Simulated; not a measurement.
# Gaps and forces of random alloy of the polar orthorhombic (Pca2_1) HfO2-TiO2 line, x = 0.5 (96 atoms) up the ladder of functionals, part 2 of 3

What does exact exchange change in random alloy of the polar orthorhombic (Pca2_1) HfO2-TiO2 line, x = 0.5 (96 atoms)?

Kohn-Sham DFT, PBE, PAW (set soft_2), plane waves.

The cell: 16 Ti, 16 Hf and 64 O. The host structure and its lattice constant were typed by rule, without a check against the phase diagram. The Brillouin zone is sampled at Γ only, in a cell whose shortest periodic width is 10 Å. No spin–orbit coupling is included.

So far. Step 2 (Plane-wave single point): The r.m.s. force component of 0.86 eV/Å and the pressure of 4.4 GPa set the scale for the differences below.

## 3. Functional HSE06

HSE06 mixes in a quarter of exact exchange at short range, which counters self-interaction, at a higher cost.

This step: Kohn-Sham DFT, HSE06, PAW (set soft_2), plane waves.

input.yaml

```yaml
crystal:
  lattice:
    - [10.2765, 0.0, 0.0]
    - [0.0, 9.8475, 0.0]
    - [0.0, 0.0, 9.906]
  atoms:
    [... the 96 atom lines of step 2 ...]
kpoints:
  mp_grid: { grid: [1, 1, 1] }
hamiltonian:
  xc: hse06
scf:
  occupations: { method: fixed }
output:
  forces: true
  stress: true
  populations: true
  dos:
    method: { smearing: { sigma: 0.08 } }
    de: 0.1
    projected: { site_lists: { Hf: [Hf], O: [O], Ti: [Ti] } }
  eigenvalues: true
```

Run with:

```sh
dft run input.yaml --threads 4 --pin off --max-ram 8192MiB --backend cpu --events-out ev --progress --plain --runs-dir out
```

Numbers of over 12 decimals in the logs are rounded to 6 here.

Output:

```text
Warning: output.stress: scf.convergence.dr2_threshold = 1e-7 eV (the SCF's general default) is looser than the 1.6e-9 eV advised for a printed stress (1e-10 eV for each atom of the cell: 96, of which 16 are counted). What an SCF threshold leaves in a stress goes as its square root, and in the free energy as the threshold itself, and one threshold admits the most on a small cell: [...]
Warning: output.stress: scf.exx.energy_threshold = 1e-6 eV is looser than the 1.6e-7 eV advised for a stress under a hybrid functional (1e-8 eV for each atom of the cell: 96, of which 16 are counted). Every SCF of the exchange loop can meet its threshold on dr2 while the loop round them stops early: [...]
exact exchange: scf.exx.singularity resolves to wigner_seitz, which cuts the screened interaction at the faces of the exchange supercell's Wigner-Seitz cell, so that each pair interacts once, at the shortest of its separations (the periodic images that this leaves out come, [...]
[...]
davidson cushion auto → on  (no smearing: the cushion is to keep the highest requested band from converging to the state above it; pin scf.eigensolver.cushion to override)
Crystal: 96 atoms, lattice volume = 1002.466 Å³
Basis set: ecut = 420 eV, 19575 PW (Γ), exchange–correlation on 144×144×144 points (8 copies of the dense FFT grid, shifted against one another)
Bands: 596, of which v1, the nominal top of the filled ones, is band 496 counted from 1 (495 counted from 0)
Symmetry: 1 space group operations
[...]
k-points: 1
[...]
SCF iter   1: F=—  HF=-327991.974835 eV  |F-HF|=—  |Δ(HF+E_count)|=         —  Δρ=5.97e-3  dr2=4.08e-1  ethr=1.77e-3  ⟨swp⟩=5.0  Hψ=2458  notcnv=0
[...]
SCF iter   6: F=—  HF=-327991.952406 eV  |F-HF|=—  |Δ(HF+E_count)|=   1.70e-4  Δρ=2.51e-4  dr2=5.85e-4  ethr=4.68e-7  ⟨swp⟩=3.0  Hψ=1390  notcnv=0
SCF iter   7: F=-327991.952518 eV  HF=-327991.952530 eV  |F-HF|=1.18e-5  |Δ(HF+E_count)|=   1.24e-4  Δρ=1.28e-4  dr2=1.04e-4  ethr=5.89e-8  ⟨swp⟩=3.0  Hψ=1436  notcnv=0
SCF 1 stopped early in 7 iterations: F = -327991.952518 eV  dr2 = 1.04e-4
[...]
Exchange kernel: α = 0.2500, screened, ω = 0.2079 Å⁻¹, Wigner–Seitz truncation, v(0) = 905.9636 eV·Å³, q-mesh 1×1×1, nearest image of the exchange supercell L = 9.85 Å, pair-density grid 50×48×48, without the augmentation charges, whose exchange is taken in its separable form (sized by the pseudopotential files, [...]
Frozen-core exchange: fock
SCF iter   1: F=—  HF=-327985.100545 eV  |F-HF|=—  |Δ(HF+E_count)|=         —  Δρ=3.31e-2  dr2=1.74e1  ethr=1.05e-7  ⟨swp⟩=8.0  Hψ=3915  notcnv=0
[...]
SCF iter  10: F=—  HF=-327981.149798 eV  |F-HF|=—  |Δ(HF+E_count)|=   9.92e-4  Δρ=2.58e-4  dr2=8.83e-4  ethr=1.78e-8  ⟨swp⟩=4.0  Hψ=1623  notcnv=0
SCF iter  11: F=-327981.149583 eV  HF=-327981.149636 eV  |F-HF|=5.24e-5  |Δ(HF+E_count)|=   1.62e-4  Δρ=6.84e-5  dr2=8.19e-5  ethr=1.78e-8  ⟨swp⟩=4.0  Hψ=1647  notcnv=0
SCF 2 stopped early in 11 iterations: F = -327981.149583 eV  dr2 = 8.19e-5
  Residual-converged pass: ⟨swp⟩=3.0  Hψ=1708  notcnv=0  max |occ|·‖R‖ = 5.7e-6 eV (tolerance 6.7e-6 eV)  dr2=8.18e-5  dr2_onsite=6.80e-6  max |Δocc| = 0.0e0
[...]
hybrid outer 1: dexx = +7.709e-1 eV, tail = 8.95e-3 eV
[...]
Frozen-core exchange: fock
SCF iter   1: F=—  HF=-327981.120456 eV  |F-HF|=—  |Δ(HF+E_count)|=         —  Δρ=1.38e-4  dr2=1.45e-4  ethr=4.51e-6  ⟨swp⟩=3.0  Hψ=1314  notcnv=0
[...]
SCF iter   9: F=—  HF=-327981.120566 eV  |F-HF|=—  |Δ(HF+E_count)|=   1.54e-7  Δρ=2.31e-6  dr2=7.51e-8  ethr=9.16e-12 (applied; sched 1.03e-12)  ⟨swp⟩=9.0  Hψ=1532  notcnv=0
SCF iter  10: F=-327981.120566 eV  HF=-327981.120566 eV  |F-HF|=1.46e-9  |Δ(HF+E_count)|=   1.57e-8  Δρ=4.42e-7  dr2=2.21e-9  ethr=8.19e-12 (applied; sched 1.03e-12)  ⟨swp⟩=3.0  Hψ=1317  notcnv=0
SCF 3 converged in 10 iterations: F = -327981.120566 eV  dr2 = 2.21e-9
[...]
hybrid outer 2: dexx = +7.940e-5 eV, tail = 1.43e-6 eV, Δε = 7.12e-3 eV (about 1.75e-4 eV left of the loop's levels), ΔF = 1.88e-2 eV/Å (tail 2.96e-3)
[...]
Frozen-core exchange: fock
SCF iter   1: F=—  HF=-327981.120555 eV  |F-HF|=—  |Δ(HF+E_count)|=         —  Δρ=3.59e-6  dr2=1.52e-7  ethr=7.19e-10  ⟨swp⟩=7.0  Hψ=1385  notcnv=0
[...]
SCF iter   3: F=-327981.120555 eV  HF=-327981.120555 eV  |F-HF|=9.31e-10  |Δ(HF+E_count)|=   1.46e-8  Δρ=6.48e-7  dr2=9.99e-9  ethr=8.40e-12 (applied; sched 6.74e-12)  ⟨swp⟩=3.0  Hψ=1335  notcnv=0
SCF 4 converged in 3 iterations: F = -327981.120555 eV  dr2 = 9.99e-9
[...]
hybrid SCF converged: 3 outer / 24 inner (+7 warm-up), last move |dexx| = 3.90e-8 eV, tail = 2.29e-8 eV
Stability not checked: this state was not tested for a lower state beside it, because the functional holds exact exchange (a hybrid, or Hartree-Fock), whose exchange loop this test does not read (fock_operator; see scf.lower_state_search)
Free energy (F): -327981.120555 eV
Frozen-core exchange: fock
[...]
Internal energy: -327981.120555 eV  (E = F + TS)
E sigma→0 (E₀):  -327981.120555 eV
Fermi energy:    11.857250 eV
[...]
Σ components = -327981.120555   (vs F -327981.120555, Δ=0.00e0)
--- Forces (eV/Å), atoms counted from 1 ---
  atom   1  Ti    -0.46041083     0.29618908    -0.04646017
  atom   2  Hf     0.90167675    -1.03114338     1.76316050
  atom   3  Hf    -1.08687006     0.67783512    -1.05115909
  atom   4  Hf     0.10956160    -0.14715452     1.62675871
[...]
atom  96  O      0.15150239     0.54484612     1.38264232
  max |Σ_I F_I| component: 3.86e-4 eV/Å
--- Stress (GPa, compression-positive) ---
       -2.610425       0.228254       0.098519
        0.228254      -4.145952       0.242577
        0.098519       0.242577      -2.550174
  P = ⅓ Tr σ = -3.1022 GPa (-31.022 kbar)
--- Band table (eV) ---
[...]
--- Löwdin populations: 96 sites ---
  site symbol       q [e]
     0     Ti     10.3930
     1     Hf     24.4985
     2     Hf     24.4893
[...]
95      O      6.7294
  spilling = 0.003355 (of n_electrons = 992.000000)
```

It took 3.7 min on 4 threads of AMD EPYC 9B45 (Zen 5), shared host; peak memory 4.7 GiB; 14 min of CPU time.

The program notes that the exchange threshold is loose for the stress and the SCF threshold is loose for the stress.

Forces differ from the reference by 106 meV/Å r.m.s., 12 % of their size; the pressure by -7.5 GPa and the gap by +1.5 eV. It took 3.7 min and 31 cycles; the reference's time can't be set against it, since the two runs asked for unlike analyses.

Read from the output:

| Item | Value |
| --- | --- |
| free energy | -327981.1206 eV |
| free energy per atom | -3416.4700 eV/atom |
| SCF cycles | 31 |
| pressure | -3.102 GPa |
| r.m.s. force component | 0.9341 eV/Å |
| longest force | 3.136 eV/Å |
| Fermi energy | 11.86 eV |
| gap (highest filled to lowest empty level) | 3.481 eV |
| spilling of the projection | 0.003355 |

Length of the force by element and coordination:

| element | coordination | atoms | mean length of the force (eV/Å) | spread | least | most |
| --- | --- | --- | --- | --- | --- | --- |
| Hf | all | 16 | 1.26 | 0.553 | 0.410 | 2.23 |
| O | all | 64 | 1.65 | 0.717 | 0.270 | 3.14 |
| O | 3 | 32 | 1.81 | 0.819 | 0.314 | 3.14 |
| O | 4 | 32 | 1.48 | 0.551 | 0.270 | 2.63 |
| Ti | all | 16 | 0.900 | 0.308 | 0.454 | 1.60 |

Löwdin charges by element and coordination (they lack the spilled electrons, 0.035 e an atom on average):

| element | coordination | atoms | mean charge (e) | spread | least | most |
| --- | --- | --- | --- | --- | --- | --- |
| Hf | all | 16 | 1.50 | 0.0085 | 1.49 | 1.52 |
| O | all | 64 | -0.725 | 0.0115 | -0.750 | -0.704 |
| O | 3 | 32 | -0.722 | 0.0111 | -0.749 | -0.704 |
| O | 4 | 32 | -0.728 | 0.0111 | -0.750 | -0.704 |
| Ti | all | 16 | 1.61 | 0.0034 | 1.60 | 1.61 |

Density of states as counts of states in windows of 1 eV (from the Fermi level), total and the larger projections:

| from (eV) | to (eV) | total | O p | Ti d | Hf d |
| --- | --- | --- | --- | --- | --- |
| -10 | -7 | 0.0 | 0.0 | 0.0 | 0.0 |
| -7 | -6 | 5.3 | 3.7 | 0.3 | 0.8 |
| -6 | -5 | 47.5 | 35.0 | 3.9 | 6.2 |
| -5 | -4 | 68.6 | 50.2 | 7.9 | 7.2 |
| -4 | -3 | 65.9 | 53.0 | 5.0 | 3.9 |
| -3 | -2 | 69.7 | 58.5 | 5.3 | 3.3 |
| -2 | -1 | 72.6 | 63.4 | 4.2 | 2.7 |
| -1 | 0 | 53.6 | 49.6 | 1.9 | 1.0 |
| 0 | 1 | 0.7 | 0.7 | 0.0 | 0.0 |
| 1 | 3 | 0.0 | 0.0 | 0.0 | 0.0 |
| 3 | 4 | 33.8 | 2.5 | 30.0 | 0.7 |
| 4 | 5 | 57.9 | 7.1 | 46.8 | 1.6 |

The curve was stored every 0.100 eV, coarse against its broadening of 0.08 eV, so these counts are rough.

With fixed occupations the program's Fermi level is the highest filled level; weight inside the gap is the broadening of levels at its edges.

Between -26 and -10 eV lie 352 more states.

The stored curve holds about 736 of the 992 electrons; the rest, give or take the few that broadening carries across the Fermi level, lie in deeper levels below its range.

The levels nearest the highest filled one (over half full), pooled over k-points and spins:

| level less the highest filled one (eV) | occupation |
| --- | --- |
| -0.335 | 2 |
| -0.264 | 2 |
| -0.191 | 2 |
| -0.130 | 2 |
| -0.103 | 2 |
| 0 | 2 |
| 3.48 | 0 |
| 3.56 | 0 |
| 3.57 | 0 |
| 3.58 | 0 |
| 3.65 | 0 |
| 3.69 | 0 |

## 4. Functional r2SCAN (500 eV)

The meta-GGA r2SCAN uses the kinetic energy density as well as the density and its gradient. Besides, the cutoff goes from 420 to 500 eV.

This step: Kohn-Sham DFT, r2SCAN, PAW (set soft_2), plane waves.

input.yaml: that of step 3 with these lines changed.

```diff
@@ -10,3 +10,3 @@
 hamiltonian:
-  xc: hse06
+  xc: r2scan
 scf:
```

Output:

```text
[...]
Crystal: 96 atoms, lattice volume = 1002.466 Å³
Basis set: ecut = 500 eV, 25375 PW (Γ), exchange–correlation on 300×288×300 points (64 copies of the dense FFT grid, shifted against one another)
Bands: 596, of which v1, the nominal top of the filled ones, is band 496 counted from 1 (495 counted from 0)
Symmetry: 1 space group operations
[...]
k-points: 1
[...]
SCF iter   1: F=—  HF=-328349.690053 eV  |F-HF|=—  |Δ(HF+E_count)|=         —  Δρ=2.41e-2  dr2=7.83e0  dr2_τ=6.57e0  ethr=1.77e-3  ⟨swp⟩=4.0  Hψ=1719  notcnv=0  defer=85
[...]
SCF iter  11: F=—  HF=-328350.574805 eV  |F-HF|=—  |Δ(HF+E_count)|=   2.67e-8  Δρ=4.03e-6  dr2=1.64e-7  dr2_τ=2.28e-8  ethr=1.01e-11  ⟨swp⟩=10.0  Hψ=2751  notcnv=0
SCF iter  12: F=-328350.574804 eV  HF=-328350.574804 eV  |F-HF|=2.15e-9  |Δ(HF+E_count)|=   1.82e-8  Δρ=1.05e-6  dr2=1.09e-8  dr2_τ=1.36e-9  ethr=1.01e-11  ⟨swp⟩=3.0  Hψ=1586  notcnv=0
SCF 1 converged in 12 iterations: F = -328350.574804 eV  dr2 = 1.09e-8
[...]
SCF converged after 12 iterations
Free energy (F): -328350.574804 eV
[...]
Internal energy: -328350.574804 eV  (E = F + TS)
E sigma→0 (E₀):  -328350.574804 eV
Fermi energy:    12.521258 eV
[...]
Σ components = -328350.574804   (vs F -328350.574804, Δ=0.00e0)
--- Forces (eV/Å), atoms counted from 1 ---
  atom   1  Ti    -0.53596781     0.31369757    -0.10207699
  atom   2  Hf     0.92910483    -1.01991807     1.67357763
  atom   3  Hf    -1.13227547     0.62324081    -1.05553099
  atom   4  Hf     0.09111937    -0.12913291     1.52897164
[...]
atom  96  O      0.16544808     0.43703938     1.27566114
  max |Σ_I F_I| component: 1.60e-5 eV/Å
--- Stress (GPa, compression-positive) ---
       -0.910416       0.221655       0.103956
        0.221656      -2.426037       0.250884
        0.103956       0.250885      -0.962340
  P = ⅓ Tr σ = -1.4329 GPa (-14.329 kbar)
--- Band table (eV) ---
[...]
--- Löwdin populations: 96 sites ---
  site symbol       q [e]
     0     Ti     10.4914
     1     Hf     24.5465
     2     Hf     24.5372
[...]
95      O      6.6992
  spilling = 0.002981 (of n_electrons = 992.000000)
```

It took 24 s on 4 threads; peak memory 3.3 GiB; 87 s of CPU time.

Forces differ from the reference by 35 meV/Å r.m.s., 4.1 % of their size; the pressure by -5.8 GPa and the gap by +0.31 eV. It took 24 s and 12 cycles; the reference's time can't be set against it, since the two runs asked for unlike analyses.

## 5. Functional LDA

LDA has no gradient correction and tends to overbind.

This step: Kohn-Sham DFT, LDA, PAW (set soft_2), plane waves.

input.yaml: that of step 4 with these lines changed.

```diff
@@ -10,3 +10,3 @@
 hamiltonian:
-  xc: r2scan
+  xc: lda
 scf:
```

Output:

```text
[...]
Crystal: 96 atoms, lattice volume = 1002.466 Å³
Basis set: ecut = 420 eV, 19575 PW (Γ)
Bands: 596, of which v1, the nominal top of the filled ones, is band 496 counted from 1 (495 counted from 0)
Symmetry: 1 space group operations
[...]
k-points: 1
[...]
SCF iter   1: F=—  HF=-322522.488994 eV  |F-HF|=—  |Δ(HF+E_count)|=         —  Δρ=2.37e-2  dr2=5.40e0  ethr=1.77e-3  ⟨swp⟩=4.0  Hψ=1689  notcnv=0  defer=85
[...]
SCF iter  11: F=—  HF=-322521.347265 eV  |F-HF|=—  |Δ(HF+E_count)|=   1.47e-7  Δρ=5.23e-6  dr2=2.67e-7  ethr=1.41e-10  ⟨swp⟩=2.0  Hψ=933  notcnv=0  defer=86
SCF iter  12: F=-322521.347264 eV  HF=-322521.347264 eV  |F-HF|=4.38e-8  |Δ(HF+E_count)|=   1.25e-8  Δρ=2.53e-6  dr2=6.66e-8  ethr=1.01e-11  ⟨swp⟩=11.0  Hψ=2437  notcnv=0
SCF 1 converged in 12 iterations: F = -322521.347264 eV  dr2 = 6.66e-8
[...]
SCF converged after 12 iterations
Free energy (F): -322521.347264 eV
[...]
Internal energy: -322521.347264 eV  (E = F + TS)
E sigma→0 (E₀):  -322521.347264 eV
Fermi energy:    12.483047 eV
[...]
Σ components = -322521.347264   (vs F -322521.347264, Δ=0.00e0)
--- Forces (eV/Å), atoms counted from 1 ---
  atom   1  Ti    -0.41812857     0.27831080    -0.15674594
  atom   2  Hf     0.79330939    -0.98755873     1.51730654
  atom   3  Hf    -0.98966643     0.54332161    -1.00290252
  atom   4  Hf     0.01250918    -0.09619185     1.38334089
[...]
atom  96  O      0.17903781     0.47009028     1.22479951
  max |Σ_I F_I| component: 1.21e-4 eV/Å
--- Stress (GPa, compression-positive) ---
       -9.528807       0.205774       0.099544
        0.205774     -11.074978       0.221419
        0.099544       0.221419      -9.562856
  P = ⅓ Tr σ = -10.0555 GPa (-100.555 kbar)
--- Band table (eV) ---
[...]
--- Löwdin populations: 96 sites ---
  site symbol       q [e]
     0     Ti     10.6270
     1     Hf     24.6997
     2     Hf     24.6895
[...]
95      O      6.6263
  spilling = 0.002983 (of n_electrons = 992.000000)
```

The job ended after 11 s (4 threads; peak memory 1.8 GiB).

Forces differ from the reference by 75 meV/Å r.m.s., 8.8 % of their size; the pressure by -14 GPa and the gap by -0.069 eV.

## 6. Functional PBEsol

PBEsol restores the gradient expansion of exchange for slowly varying densities and usually gives shorter bonds in solids than PBE.

This step: Kohn-Sham DFT, PBEsol, PAW (set soft_2), plane waves.

input.yaml: that of step 5 with these lines changed.

```diff
@@ -10,3 +10,3 @@
 hamiltonian:
-  xc: lda
+  xc: pbesol
 scf:
```

Output:

```text
[...]
Crystal: 96 atoms, lattice volume = 1002.466 Å³
Basis set: ecut = 420 eV, 19575 PW (Γ), exchange–correlation on 144×144×144 points (8 copies of the dense FFT grid, shifted against one another)
Bands: 596, of which v1, the nominal top of the filled ones, is band 496 counted from 1 (495 counted from 0)
Symmetry: 1 space group operations
[...]
k-points: 1
[...]
SCF iter   1: F=—  HF=-325190.224482 eV  |F-HF|=—  |Δ(HF+E_count)|=         —  Δρ=2.07e-2  dr2=3.72e0  ethr=1.77e-3  ⟨swp⟩=4.0  Hψ=1689  notcnv=0  defer=85
[...]
SCF iter  11: F=—  HF=-325189.410380 eV  |F-HF|=—  |Δ(HF+E_count)|=   1.83e-8  Δρ=5.31e-6  dr2=2.95e-7  ethr=1.21e-10  ⟨swp⟩=2.0  Hψ=977  notcnv=0  defer=86
SCF iter  12: F=-325189.410380 eV  HF=-325189.410380 eV  |F-HF|=6.17e-9  |Δ(HF+E_count)|=   2.90e-8  Δρ=2.01e-6  dr2=4.46e-8  ethr=1.01e-11  ⟨swp⟩=10.0  Hψ=2383  notcnv=0
SCF 1 converged in 12 iterations: F = -325189.410380 eV  dr2 = 4.46e-8
[...]
SCF converged after 12 iterations
Free energy (F): -325189.410380 eV
[...]
Internal energy: -325189.410380 eV  (E = F + TS)
E sigma→0 (E₀):  -325189.410380 eV
Fermi energy:    12.733664 eV
[...]
Σ components = -325189.410380   (vs F -325189.410380, Δ=0.00e0)
--- Forces (eV/Å), atoms counted from 1 ---
  atom   1  Ti    -0.46192215     0.28564925    -0.15055015
  atom   2  Hf     0.82412975    -1.03468270     1.54427129
  atom   3  Hf    -1.04488658     0.52685384    -1.03686261
  atom   4  Hf     0.05213345    -0.08321504     1.40222065
[...]
atom  96  O      0.15048590     0.42898806     1.27530726
  max |Σ_I F_I| component: 1.60e-4 eV/Å
--- Stress (GPa, compression-positive) ---
       -2.965075       0.212412       0.101848
        0.212412      -4.373894       0.239107
        0.101848       0.239107      -3.056852
  P = ⅓ Tr σ = -3.4653 GPa (-34.653 kbar)
--- Band table (eV) ---
[...]
--- Löwdin populations: 96 sites ---
  site symbol       q [e]
     0     Ti     10.6051
     1     Hf     24.6755
     2     Hf     24.6657
[...]
95      O      6.6377
  spilling = 0.002999 (of n_electrons = 992.000000)
```

The job ended after 12 s (4 threads; peak memory 1.9 GiB; 41 s of CPU time).

Forces differ from the reference by 41 meV/Å r.m.s., 4.8 % of their size; the pressure by -7.9 GPa and the gap by -0.02 eV.

## 7. What each setting buys

Each row is set against the plane-wave reference (Kohn-Sham DFT, PBE, PAW (set soft_2), plane waves; r.m.s. force component 0.856 eV/Å). Times are for 4 threads of AMD EPYC 9B45 (Zen 5), shared host. The reference's time includes grids, which some other runs skip.

| run | Δ force, r.m.s. (meV/Å) | share of r.m.s. force (%) | Δ pressure (GPa) | Δ gap (eV) | cycles | time | host memory (GiB) |
| --- | --- | --- | --- | --- | --- | --- | --- |
| reference | - | - | - | - | 11 | 11 s | 1.9 |
| functional HSE06 | 106 | 12.4 | -7.51 | 1.49 | 31 | 3.7 min | 4.7 |
| functional r2SCAN (500 eV) | 35.0 | 4.08 | -5.84 | 0.312 | 12 | 24 s | 3.3 |
| functional LDA | 75.3 | 8.80 | -14.5 | -0.0693 | 12 | 11 s | 1.8 |
| functional PBEsol | 41.4 | 4.84 | -7.87 | -0.02 | 12 | 12 s | 1.9 |

(Continued in part 3 of 3.)

[Logs are printed without paths, hosts, clocks, repeated set-up lines and the standing remarks that a program may print on its own settings, such as how far it seeks lower states.]

[Hosts, paths, dates, database ids (printed as entryN), source tags and the programs' standing remarks are cut or masked in the printed files.]
